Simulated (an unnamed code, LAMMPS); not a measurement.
# Hybrid functionals on liquid HfO2 at 3173 K (129 atoms), part 4 of 4

What does exact exchange change in liquid HfO2 at 3173 K (129 atoms)?

unnamed code; Kohn-Sham DFT, PBE, PAW (set soft_2), plane waves.

The cell: 43 Hf and 86 O. The starting topology of bonds comes from the classical model. Sampling is at Γ alone, for a cell whose shortest periodic width is 12 Å. No spin–orbit coupling is included.

So far. Step 10 (A run with a doubtful setting): The fault in the input: too few bands (scf.n_extra_bands = 0, scf.occupations.method = "fermi_dirac" and scf.occupations.width = 0.3). The fix is to take out scf.n_extra_bands. Step 11 (Changed: accuracy = "medium" and hamiltonian.xc = "lda"): Forces differ from the reference by 184 meV/Å r.m.s., 13 % of their size; the pressure by -9.7 GPa and the gap by -0.10 eV.

### Step 13. The reference in detail (continued)

Electrostatic potential energy in the bc plane at fractional x = 0.269, with atoms of Hf and O within 0.2 Å of it. With pseudopotentials it is smooth inside the atoms' cores, unlike the true potential.

Ten even steps from '0' (-30 eV) to '9' (17 eV), each cell a mean:
```
10147899999998620001588876567897664
01026899999998752114789988888999851
00037899999999887678899999999999862
54578999999999999999999999999999987
88889999999999999999999998877789999
99999999999999998899999987532357999
99999965799999987799999986200016899
99999600289999999999998887200016899
99999732599999999999887888632357899
99876567899999999987656788887778999
98741003689999999874100368995115999
98620001589999999862010158995003899
99751013689999999874100368999768999
75677667899998999877655789999999999
10169999999988887203788899999999998
42489999999999996102787889999999998
78999999999999999767754578999998766
25899999999999999998521257855786310
03789988888999999998643468621585000
14789863235899999999877788877886200
67898730002689999999998888889998654
89998730002689998888999877667897778
88999874346899875446788864235761028
76788888889998730002688753225761026
```
Columns run along b (12.3 Å; values clipped at the 3rd and 97th percentile), rows up along c (12.3 Å). Atoms in or near the plane, at fractional coordinates: Hf at (0.61, 0.51), Hf at (0.50, 0.98), Hf at (0.81, 0.70), Hf at (0.15, 0.52), Hf at (0.03, 0.92), Hf at (0.97, 0.21), O at (0.92, 0.03), O at (0.20, 0.67), O at (0.04, 0.38), O at (0.85, 0.53), O at (0.52, 0.36).

Mean Löwdin charges: Hf +1.46, O -0.68 e. The largest share in the top eV of filled states is O p (92 % of the projected weight), and in the lowest eV of empty states Hf d (76 % of the projected weight).

### Step 14. Local order

Bonds and neighbours are counted at the geometry of the runs.

Density 8.15 g/cm³, 14.29 Å³ an atom.

g(r), total and by pair (bins of 0.1 Å):

```
r (Å)  total   O-O  O-Hf  Hf-Hf
 1.75   0.00  0.00  0.00   0.00
 1.85   0.30  0.00  0.68   0.00
 1.95   1.43  0.00  3.21   0.00
 2.05   1.80  0.00  4.04   0.00
 2.15   2.71  0.08  6.01   0.00
 2.25   1.39  0.00  3.14   0.00
 2.35   0.86  0.14  1.79   0.00
 2.45   0.53  0.40  0.80   0.00
 2.55   1.22  2.13  0.61   0.00
 2.65   0.98  1.85  0.34   0.00
 2.75   1.01  1.79  0.47   0.00
 2.85   1.13  2.20  0.34   0.00
 2.95   0.89  1.46  0.55   0.00
 3.05   0.96  1.57  0.51   0.34
 3.15   1.08  1.84  0.40   0.80
 3.25   0.98  1.54  0.41   1.05
 3.35   1.00  1.45  0.35   1.83
 3.45   0.85  0.73  0.43   3.04
 3.55   0.98  1.20  0.38   2.53
 3.65   0.87  0.77  0.51   2.72
 3.75   0.83  0.74  0.68   1.81
 3.85   0.92  0.80  0.77   1.93
 3.95   0.96  0.69  1.09   1.53
 4.05   0.97  0.87  0.92   1.55
 4.15   1.01  0.95  1.10   0.92
 4.25   1.08  0.92  1.28   0.96
 4.35   1.01  0.84  1.18   1.01
 4.45   1.01  0.90  1.14   0.88
 4.55   1.16  0.86  1.60   0.54
 4.65   1.17  0.57  1.83   0.95
 4.75   0.98  0.61  1.48   0.42
 4.85   1.11  1.00  1.40   0.41
 4.95   0.87  0.81  1.02   0.52
 5.05   1.01  1.04  1.06   0.68
 5.15   0.90  0.97  0.85   0.84
 5.25   1.16  1.16  1.25   0.75
 5.35   0.95  1.07  0.90   0.66
 5.45   1.06  1.19  0.95   1.01
 5.55   1.16  1.25  1.07   1.19
 5.65   0.98  1.07  0.93   0.84
 5.75   0.97  1.08  0.83   1.10
 5.85   0.94  1.15  0.72   1.02
 5.95   1.03  1.17  0.95   0.81
 6.05   0.90  1.02  0.76   0.95
```

Bonds by pair of elements; cutoffs follow the first minimum of g(r), held within bounds set by covalent radii, and pairs that aren't listed don't count as bonded:

```csv
pair A-B,cutoff (Å),bonds,mean length (Å),spread (Å),shortest (Å),B about A,A about B
O-Hf,2.82,252,2.20,0.202,1.85,2.93,5.86
```

How many atoms have how many bonded neighbours:

| element | mean | 2 | 3 | 4 | 5 | 6 | 7 |
| --- | --- | --- | --- | --- | --- | --- | --- |
| Hf | 5.86 | 0 | 0 | 0 | 11 | 27 | 5 |
| O | 2.93 | 17 | 59 | 9 | 1 | 0 | 0 |

First main peaks of g(r), for some of the pairs, lie near 2.1 Å (O-Hf) and 3.5 Å (Hf-Hf). Counting bonds as in the table, 63 % of Hf atoms have 6 and 69 % of O atoms have 3 bonded neighbours.

The surroundings of O63, which has 2 bonded neighbours where the commonest count for O is 3, nearest first, numbered as they follow in the input and with coordinates relative to it.

```
atom      x      y      z  distance (Å)  bonds  Löwdin charge (e)     Fx     Fy  Fz (eV/Å)
 O63   0.00   0.00   0.00          0.00      2              -0.63   2.63  -2.06       0.63
Hf29  -1.08   0.12  -1.54          1.89      5               1.45  -1.76  -1.90      -2.75
Hf27   1.79  -1.19   0.09          2.15      6               1.49   0.51   1.42       1.24
 O95   0.01   2.68   0.26          2.70      3              -0.76  -1.26   2.24      -0.78
 O67   1.07   0.88  -2.41          2.77      3              -0.63  -3.49  -0.88      -0.68
 O98   1.77  -0.36   2.14          2.80      3              -0.74  -0.22  -1.59      -0.35
O129  -2.58   0.90   0.93          2.88      3              -0.64  -0.59  -2.12      -0.26
 Hf5   1.75   2.11  -1.06          2.94      6               1.33   1.48   1.62       3.27
O118  -1.56  -0.86   2.38          2.98      3              -0.64   0.11  -2.03      -0.50
 O83   2.99   0.44  -0.62          3.09      3              -0.68  -1.40  -2.72       1.01
 O79  -2.84  -0.80  -0.97          3.11      3              -0.62  -0.40  -1.82      -0.07
```

The column of bonds counts only the pairs O-Hf within 2.82 Å; other neighbours, such as metal atoms beside each other in a compound, aren't counted, and periodic images can show an atom twice.

### Step 15. Outcome

| Item | Value |
| --- | --- |
| free energy per atom | -5620.0206 eV/atom |
| pressure | -9.186 GPa |
| r.m.s. force component | 1.464 eV/Å |
| gap (highest filled to lowest empty level) | 1.61 eV |
| wall time of the 8 DFT runs | 7.5 min |

In words: In order of size, the gap is 1.51 eV (LDA), 1.56 eV (PBEsol), 1.61 eV (PBE), 1.97 eV (r2SCAN), 2.94 eV (HSE06), 3.27 eV (B3LYP) and 3.69 eV (PBE0). Among the changes of functional, dispersion, potentials or spin set against this reference that can be judged, functional LDA moves the forces most, by 184 meV/Å r.m.s. (13 %). Left aside here: accuracy = "medium" and hamiltonian.xc = "lda" (184 meV/Å). The gap changes by +1.33 eV with HSE06.

The highest filled and lowest empty levels differ by 1.61 eV (at Γ alone); a semilocal functional tends to put such gaps too low. In a disordered cell it changes from sample to sample and from frame to frame. Counting bonds as in the table, 63 % of Hf atoms have 6 and 69 % of O atoms have 3 bonded neighbours.

What to keep in mind: The force components of 1.5 eV/Å r.m.s. come partly from thermal motion and partly from the difference between the classical potential and DFT. The pressure of -9.2 GPa is that of one thermal frame, in which the classical model's bond lengths enter as well as the volume, without the kinetic term.

Against the measurements quoted at the start:

| quantity | measured | this cell | difference | method of the measurement |
| --- | --- | --- | --- | --- |
| nearest Hf–O distance | 2.05 Å | 2.12 Å | +3.4 % | X-ray diffraction |
| nearest Hf–Hf distance | 3.67 Å | 3.53 Å | -3.8 % | X-ray diffraction |
| number of O about Hf | 7 | 5.86 | -16.3 % | X-ray diffraction, two-Gaussian fit to T_X(r) |

The cell differs from the measured distances by up to 3.8 % and neighbour counts by up to 16.3 %. Distances of this cell are positions of the first main peak of g(r), or bond means where the peak is narrow; means over all bonds within a cutoff lie farther out for broad shells. The network comes from the model that made the cell; DFT did not move the atoms, so distances and counts test that model. Our coordination numbers hang on a cutoff, and experiments count neighbours in their own ways.

Measured cost of this study's runs, whether or not they are used above (HfO2, 129 atoms), on shared hosts:

| program | run | level | k-mesh | cutoff | hardware | runs | wall time |
| --- | --- | --- | --- | --- | --- | --- | --- |
| unnamed code | SCF and DOS | PBE | 1×1×1 | 420 eV | 1 × NVIDIA H100 80GB HBM3 with 5 threads of AMD EPYC 7R13 (Zen 3) | 1 | 6.1 s |
| unnamed code | SCF and DOS | HSE06 | 1×1×1 | 420 eV | 1 × NVIDIA H100 80GB HBM3 with 5 threads of AMD EPYC 7R13 (Zen 3) | 1 | 2.4 min |
| unnamed code | SCF and DOS | r2SCAN | 1×1×1 | 500 eV | 1 × NVIDIA H100 80GB HBM3 with 5 threads of AMD EPYC 7R13 (Zen 3) | 1 | 7.1 s |
| unnamed code | SCF and DOS | LDA | 1×1×1 | 420 eV | 1 × NVIDIA H100 80GB HBM3 with 5 threads of AMD EPYC 7R13 (Zen 3) | 2 | 4.9 to 6.2 s each |
| unnamed code | SCF and DOS | PBE0 | 1×1×1 | 420 eV | 1 × NVIDIA H100 80GB HBM3 with 5 threads of AMD EPYC 7R13 (Zen 3) | 1 | 2.3 min |
| unnamed code | SCF and DOS | PBEsol | 1×1×1 | 420 eV | 1 × NVIDIA H100 80GB HBM3 with 5 threads of AMD EPYC 7R13 (Zen 3) | 1 | 5.5 s |
| unnamed code | SCF and DOS | B3LYP | 1×1×1 | 420 eV | 1 × NVIDIA H100 80GB HBM3 with 5 threads of AMD EPYC 7R13 (Zen 3) | 1 | 2.3 min |

[Logs are printed without paths, hosts, clocks, repeated set-up lines and the standing remarks that a program may print on its own settings, such as how far it seeks lower states.]

[Hosts, paths, dates, database ids (printed as entryN), source tags and the programs' standing remarks are cut or masked in the printed files.]
